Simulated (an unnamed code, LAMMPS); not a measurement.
# Aqueous Cd2+ and Br-, 1.2 mol of salt per kg of water at 360 K (144 atoms): cheaper and dearer calculations compared, part 3 of 3

Aim: see how far forces, energy, pressure and gap of aqueous Cd2+ and Br-, 1.2 mol of salt per kg of water at 360 K (144 atoms) move when the settings change, and what each change costs.

unnamed code; Kohn-Sham DFT, PBE+D4, PAW (set soft_2), plane waves.

The cell: 47 O, 94 H, 1 Cd and 2 Br. The network of contacts between molecules at the start is that of the classical potential that made the cell. The density was typed from a rule of thumb and may lie off the real one at this temperature. The Brillouin zone is sampled at Γ only, in a cell whose shortest periodic width is 11 Å.

So far. Step 6 (Functional revPBE+D4): Forces differ from the reference by 55 meV/Å r.m.s., 9.0 % of their size; the pressure by +0.11 GPa and the gap by +0.23 eV. Step 7 (Dispersion D3(BJ)): Forces differ from the reference by 5.5 meV/Å r.m.s., 0.90 % of their size; the pressure by -0.043 GPa.

## (9) The reference in detail

With the settings judged, the reference run is read for its physics.

Neighbours are counted within 1.21 Å (H-O), 2.68 Å (O-Cd), 3.09 Å (Br-Cd).

Length of the force by element and coordination:

```csv
element,coordination,atoms,mean length of the force (eV/Å),spread,least,most
Br,all,2,0.803,0.579,0.224,1.38
Br,0,1,0.224,0,0.224,0.224
Br,1,1,1.38,0,1.38,1.38
Cd,all,1,1.67,0,1.67,1.67
H,all,94,1.04,0.293,0.320,1.55
O,all,47,0.844,0.55,0.232,3.05
O,2,42,0.692,0.281,0.232,1.44
O,3,5,2.12,0.597,1.45,3.05
```

Intrinsic-atomic-orbital charges by element and coordination:

```csv
element,coordination,atoms,mean charge (e),spread,least,most
Br,all,2,-0.584,0.0213,-0.605,-0.562
Br,0,1,-0.562,0,-0.562,-0.562
Br,1,1,-0.605,0,-0.605,-0.605
Cd,all,1,1.50,0,1.50,1.50
H,all,94,0.381,0.0121,0.347,0.406
O,all,47,-0.769,0.0303,-0.836,-0.695
O,2,42,-0.764,0.0273,-0.820,-0.695
O,3,5,-0.812,0.0166,-0.836,-0.788
```

States in the cell by windows of 1 eV, zero at the Fermi level; the larger projections on atomic orbitals stand beside the total:

```csv
from (eV),to (eV),total,O p,H s
-14,-13,0.0,0.0,0.0
-13,-12,4.0,0.0,0.1
-12,-9,0.0,0.0,0.0
-9,-8,7.7,5.3,2.3
-8,-7,41.3,28.1,11.9
-7,-6,48.0,32.0,12.9
-6,-5,9.6,4.1,0.7
-5,-4,19.7,14.4,1.9
-4,-3,35.4,28.6,2.6
-3,-2,41.1,35.6,1.4
-2,-1,53.7,50.8,0.4
-1,0,46.2,36.4,0.3
0,1,1.4,0.4,0.0
1,3,0.0,0.0,0.0
3,4,2.0,0.1,1.3
4,5,0.4,0.0,0.2
```

With fixed occupations the program's Fermi level is the highest filled level; weight inside the gap is the broadening of levels at its edges.

Between -26 and -14 eV lie 94 more states.

The levels nearest the highest filled one (over half full), pooled over k-points and spins:

```csv
level less the highest filled one (eV),occupation
-0.423,2
-0.399,2
-0.327,2
-0.305,2
-0.224,2
0,2
3.67,0
5.06,0
5.17,0
5.20,0
5.23,0
5.54,0
```

Electrostatic potential energy in the ac plane at fractional y = 0.351, with atoms of H and O and Cd and Br within 0.2 Å of it. With pseudopotentials it is smooth inside the atoms' cores, unlike the true potential.

Ten even steps from '0' (-35 eV) to '9' (5 eV), each cell a mean:
```
98899975789999999999999999999999
99999973689999999999999999999999
99999998999988899999999999999999
99999999999841689999999999999999
99999999999851589999999998636789
99988999999984269999999998403469
99999999987787689999999999878899
99999998743458999999999999999999
99999998421136999999999888999999
99999998421236899999985315899999
99999998743458867899820037999999
99999876777889867889952489999999
88998410168999999999999999999978
01787000028999999999999999999523
45898200048999999999999999999867
99999754589999999999999999999999
99999999998899999999999999999999
99999999985479999999999999999999
99999999985126999999999999999999
99999999983001899999999999999999
99999999985103999999999999999999
99999999988889999999999999999999
74699999999999999999999999999999
72489999999999999999999999999999
```
Columns run along a (11.4 Å; values clipped at the 3rd and 97th percentile), rows up along c (11.4 Å). Atoms in or near the plane, at fractional coordinates: H at (0.04, 0.03), H at (0.02, 0.42), O at (0.37, 0.17), H at (0.75, 0.58), H at (0.85, 0.77), H at (0.41, 0.83), Cd at (0.33, 0.62), Br at (0.22, 0.42).

Valence density in the ac plane at fractional y = 0.351, with atoms of H and O and Cd and Br within 0.2 Å of it. It is the smooth field of the valence electrons, not physical close to the nuclei.

Values in e/Å³, 13 rows by 16 columns, each cell a mean:
```
 0  0  0  0  1  0  0  0  0  0  0  0  0  0  0  0
 0  0  0  0  0  0  0  0  0  0  0  0  0  0  0  0
 0  0  0  0  0  0  1  1  0  0  0  0  0  1  1  1
 0  0  0  0  0  0  1  1  0  0  0  0  0  0  1  0
 0  0  0  0  4 12  2  0  0  0  0  0  0  0  0  0
 0  0  0  0  2  7  1  1  0  0  1  2  1  0  0  0
 0  0  0  1  1  0  0  1  1  0  1  1  0  0  0  0
 1  0  1  1  1  0  0  0  0  0  0  0  0  0  1  2
 0  0  0  1  0  0  0  0  0  0  0  0  0  0  0  0
 0  0  0  0  0  1  0  0  0  0  0  0  0  0  0  0
 0  0  0  0  0  3  4  0  0  0  0  0  0  0  0  0
 0  0  0  0  0  1  1  0  0  0  0  0  0  0  0  0
 0  0  0  0  0  0  0  0  0  0  0  0  0  0  0  0
```
Columns run along a (11.4 Å), rows up along c (11.4 Å). Atoms in or near the plane, at fractional coordinates: H at (0.04, 0.03), H at (0.02, 0.42), O at (0.37, 0.17), H at (0.75, 0.58), H at (0.85, 0.77), H at (0.41, 0.83), Cd at (0.33, 0.62), Br at (0.22, 0.42).

Mean intrinsic-atomic-orbital charges: Br -0.58, Cd +1.50, H +0.38, O -0.77 e. The largest share in the top eV of filled states is O p (79 % of the projected weight), and in the lowest eV of empty states H s (69 % of the projected weight).

## (10) Structure statistics

These statistics describe the geometry on which the runs were made.

Density 1.27 g/cm³, 10.18 Å³ an atom.

Pair distribution functions g(r), in bins of 0.2 Å:

```csv
r (Å),total,H-H,H-O,H-Br,H-Cd,O-O,O-Br
0.90,2.60,0.00,6.10,0.00,0.00,0.00,0.00
1.10,2.68,0.00,6.30,0.00,0.00,0.00,0.00
1.30,0.00,0.00,0.00,0.00,0.00,0.00,0.00
1.50,0.02,0.00,0.05,0.00,0.00,0.00,0.00
1.70,1.44,2.40,0.98,0.00,0.00,0.00,0.00
1.90,0.51,0.40,0.81,0.00,0.00,0.00,0.00
2.10,0.52,0.56,0.57,0.00,0.00,0.00,0.00
2.30,0.67,1.15,0.25,2.88,0.00,0.00,0.00
2.50,0.79,1.48,0.30,0.49,0.94,0.08,0.00
2.70,0.86,0.84,0.59,0.43,1.71,2.10,0.00
2.90,0.97,0.80,0.84,1.50,3.75,1.96,0.00
3.10,1.12,0.81,1.31,0.94,1.35,1.77,0.64
3.30,1.19,0.90,1.48,0.83,0.00,1.07,4.56
3.50,1.12,0.99,1.39,1.72,0.00,0.61,0.98
3.70,1.12,1.16,1.11,1.15,0.00,0.97,1.76
3.90,1.00,1.07,0.99,0.59,0.40,0.94,0.85
4.10,1.00,1.09,0.85,1.29,0.73,1.13,1.84
4.30,1.06,1.14,0.97,0.49,1.71,1.25,0.34
4.50,1.04,1.18,1.02,0.45,0.94,0.68,0.91
4.70,0.99,0.98,1.03,1.41,0.83,0.83,0.84
4.90,0.94,0.83,1.01,1.17,1.32,1.06,0.80
5.10,1.06,1.03,1.02,1.08,1.66,1.25,0.96
5.30,0.97,0.90,1.01,0.78,1.35,1.07,1.11
5.50,1.01,1.06,0.98,1.32,0.61,0.91,1.01
```

Bonds by pair of elements; cutoffs follow the first minimum of g(r), held within bounds set by covalent radii, and pairs that aren't listed don't count as bonded:

```csv
pair A-B,cutoff (Å),bonds,mean length (Å),spread (Å),shortest (Å),B about A,A about B
H-O,1.21,94,1,0,1,1,2
O-Cd,2.68,5,2.16,0.081,2.06,0.106,5
Br-Cd,3.09,1,2.54,0,2.54,0.5,1
```

How many atoms have how many bonded neighbours:

```csv
element,mean,0,1,2,3,6
Br,0.5,1,1,0,0,0
Cd,6,0,0,0,0,1
H,1,0,94,0,0,0
O,2.11,0,0,42,5,0
```

Bond angles (no mean is given where the spread exceeds 20°):

```csv
angle,count,mean (°),spread (°)
H-O-H,47,110,0
O-Cd-O,10,-,-
Cd-O-H,10,124,11.2
Br-Cd-O,5,-,-
```

Hydrogen bonds between water molecules (O–O under 3.5 Å, H–O···O angle under 30°):

```csv
hydrogen bonds to other water,molecules
0,0
1,7
2,7
3,14
4,18
5,1
```

Bond length by coordination (bonds to H left out):

```csv
element,coordination,atoms,mean bond length (Å)
Br,1,1,2.54
O,3,5,2.16
```

First main peaks of g(r), for some of the pairs, lie near 1.6 Å (H-H), 1.0 Å (H-O), 2.3 Å (H-Br), 2.9 Å (H-Cd), 2.8 Å (O-O) and 3.3 Å (O-Br). With the cutoffs above, 50 % of Br atoms have 0 and as many 1, all Cd atoms have 6, all H atoms have 1 and 89 % of O atoms have 2 bonded neighbours. The 47 water molecules hold 2.98 hydrogen bonds each to other water on average, with a mean O–O distance of 2.89 Å.

Local excerpt of 17 atoms (numbers count through the whole input) about Cd142, the only Cd atom; x, y, z are measured from there.

```csv
atom,x,y,z,distance (Å),bonds,intrinsic-atomic-orbital charge (e),Fx,Fy,Fz (eV/Å)
Cd142,0.00,0.00,0.00,0.00,6,1.50,-0.99,0.94,-0.96
O73,1.25,0.37,1.59,2.06,3,-0.82,1.61,0.12,2.59
O76,-0.42,-1.96,0.61,2.09,3,-0.81,-0.10,-2.48,0.52
O127,1.73,-0.81,-1.01,2.16,3,-0.84,0.61,-1.19,-1.41
O91,0.54,2.04,-0.73,2.23,3,-0.80,0.39,1.41,-0.71
O106,-1.56,0.87,1.41,2.28,3,-0.79,-0.94,0.37,1.03
Br143,-1.21,-0.06,-2.23,2.54,1,-0.61,-0.69,-0.01,-1.20
H75,0.94,-0.13,2.40,2.58,1,0.39,0.26,0.35,-0.33
H128,1.40,-1.30,-1.82,2.64,1,0.37,1.04,0.46,0.64
H78,0.25,-2.56,1.04,2.78,1,0.41,-1.07,0.49,-0.55
H77,-1.29,-2.45,0.49,2.81,1,0.38,0.68,0.47,0.58
H92,0.59,2.14,-1.73,2.81,1,0.40,0.15,0.20,1.31
H107,-1.25,1.45,2.17,2.89,1,0.40,-0.76,-0.62,-0.90
H74,2.16,0.76,1.77,2.89,1,0.37,-0.75,-0.37,0.07
H108,-2.46,0.48,1.63,2.99,1,0.39,1.01,0.54,0.07
H93,0.60,2.94,-0.30,3.01,1,0.38,-0.30,-0.90,-0.94
H129,2.73,-0.76,-1.04,3.02,1,0.39,-0.50,0.40,-0.15
```

The column of bonds counts only the pairs H-O within 1.21 Å, O-Cd within 2.68 Å, Br-Cd within 3.09 Å; other neighbours, such as metal atoms beside each other in a compound, aren't counted, and periodic images can show an atom twice.

## (11) Results

```json
{"free energy per atom": "-291.6994 eV/atom", "pressure": "-2.092 GPa", "r.m.s. force component": "0.6134 eV/Å", "gap (highest filled to lowest empty level)": "3.675 eV", "wall time of the 5 DFT runs": "2.8 min"}
```

**Reading.** Changes of model move the forces as follows: dispersion D3(BJ) (0.90 %), own harder PAW set (930 eV) (2.1 %), charge -1 (smearing 0.025 eV, spin polarised) (7.0 %) and functional revPBE+D4 (9.0 %). No finished run tests a higher cutoff or a denser k-mesh on its own, so convergence there is open.

Between filled and empty levels lie 3.67 eV (at Γ alone); a semilocal functional tends to put such gaps too low. In a disordered cell it changes from sample to sample and from frame to frame. With the cutoffs above, 50 % of Br atoms have 0 and as many 1, all Cd atoms have 6, all H atoms have 1 and 89 % of O atoms have 2 bonded neighbours. The 47 water molecules hold 2.98 hydrogen bonds each to other water on average, with a mean O–O distance of 2.89 Å.

What to keep in mind: In the spin-polarised runs the search for a state of lower energy was switched off. The force components of 0.61 eV/Å r.m.s. hold both thermal displacement and the mismatch between the potential that made the cell and DFT, above all in bond lengths inside molecules. The pressure of -2.1 GPa is that of one thermal frame, in which the classical model's bond lengths enter as well as the volume, without the kinetic term and with the strain of bonds inside molecules. Charged cells carry a uniform neutralising background, with no correction for images.

Wall times in the study that this comes from, which may hold more runs than are used here (CdH94Br2O47, 144 atoms), on shared hosts:

| program | run | level | charge | k-mesh | cutoff | hardware | wall time |
| --- | --- | --- | --- | --- | --- | --- | --- |
| unnamed code | SCF and DOS | PBE+D4 | 0 | 1×1×1 | 420 eV | 4 threads of Arm Neoverse V2 | 23 s |
| unnamed code | SCF and DOS | PBE+D4 | 0 | 1×1×1 | 930 eV | 4 threads of Arm Neoverse V2 | 71 s |
| unnamed code | SCF and DOS | PBE+D4, spin-polarised | -1 | 1×1×1 | 420 eV | 4 threads of Arm Neoverse V2 | 32 s |
| unnamed code | SCF and DOS | revPBE+D4 | 0 | 1×1×1 | 420 eV | 4 threads of Arm Neoverse V2 | 22 s |
| unnamed code | SCF and DOS | PBE+D3(BJ) | 0 | 1×1×1 | 420 eV | 4 threads of Arm Neoverse V2 | 19 s |

[Logs are printed without paths, hosts, clocks, repeated set-up lines and the standing remarks that a program may print on its own settings, such as how far it seeks lower states.]

[Hosts, paths, dates, database ids (printed as entryN), source tags and the programs' standing remarks are cut or masked in the printed files.]
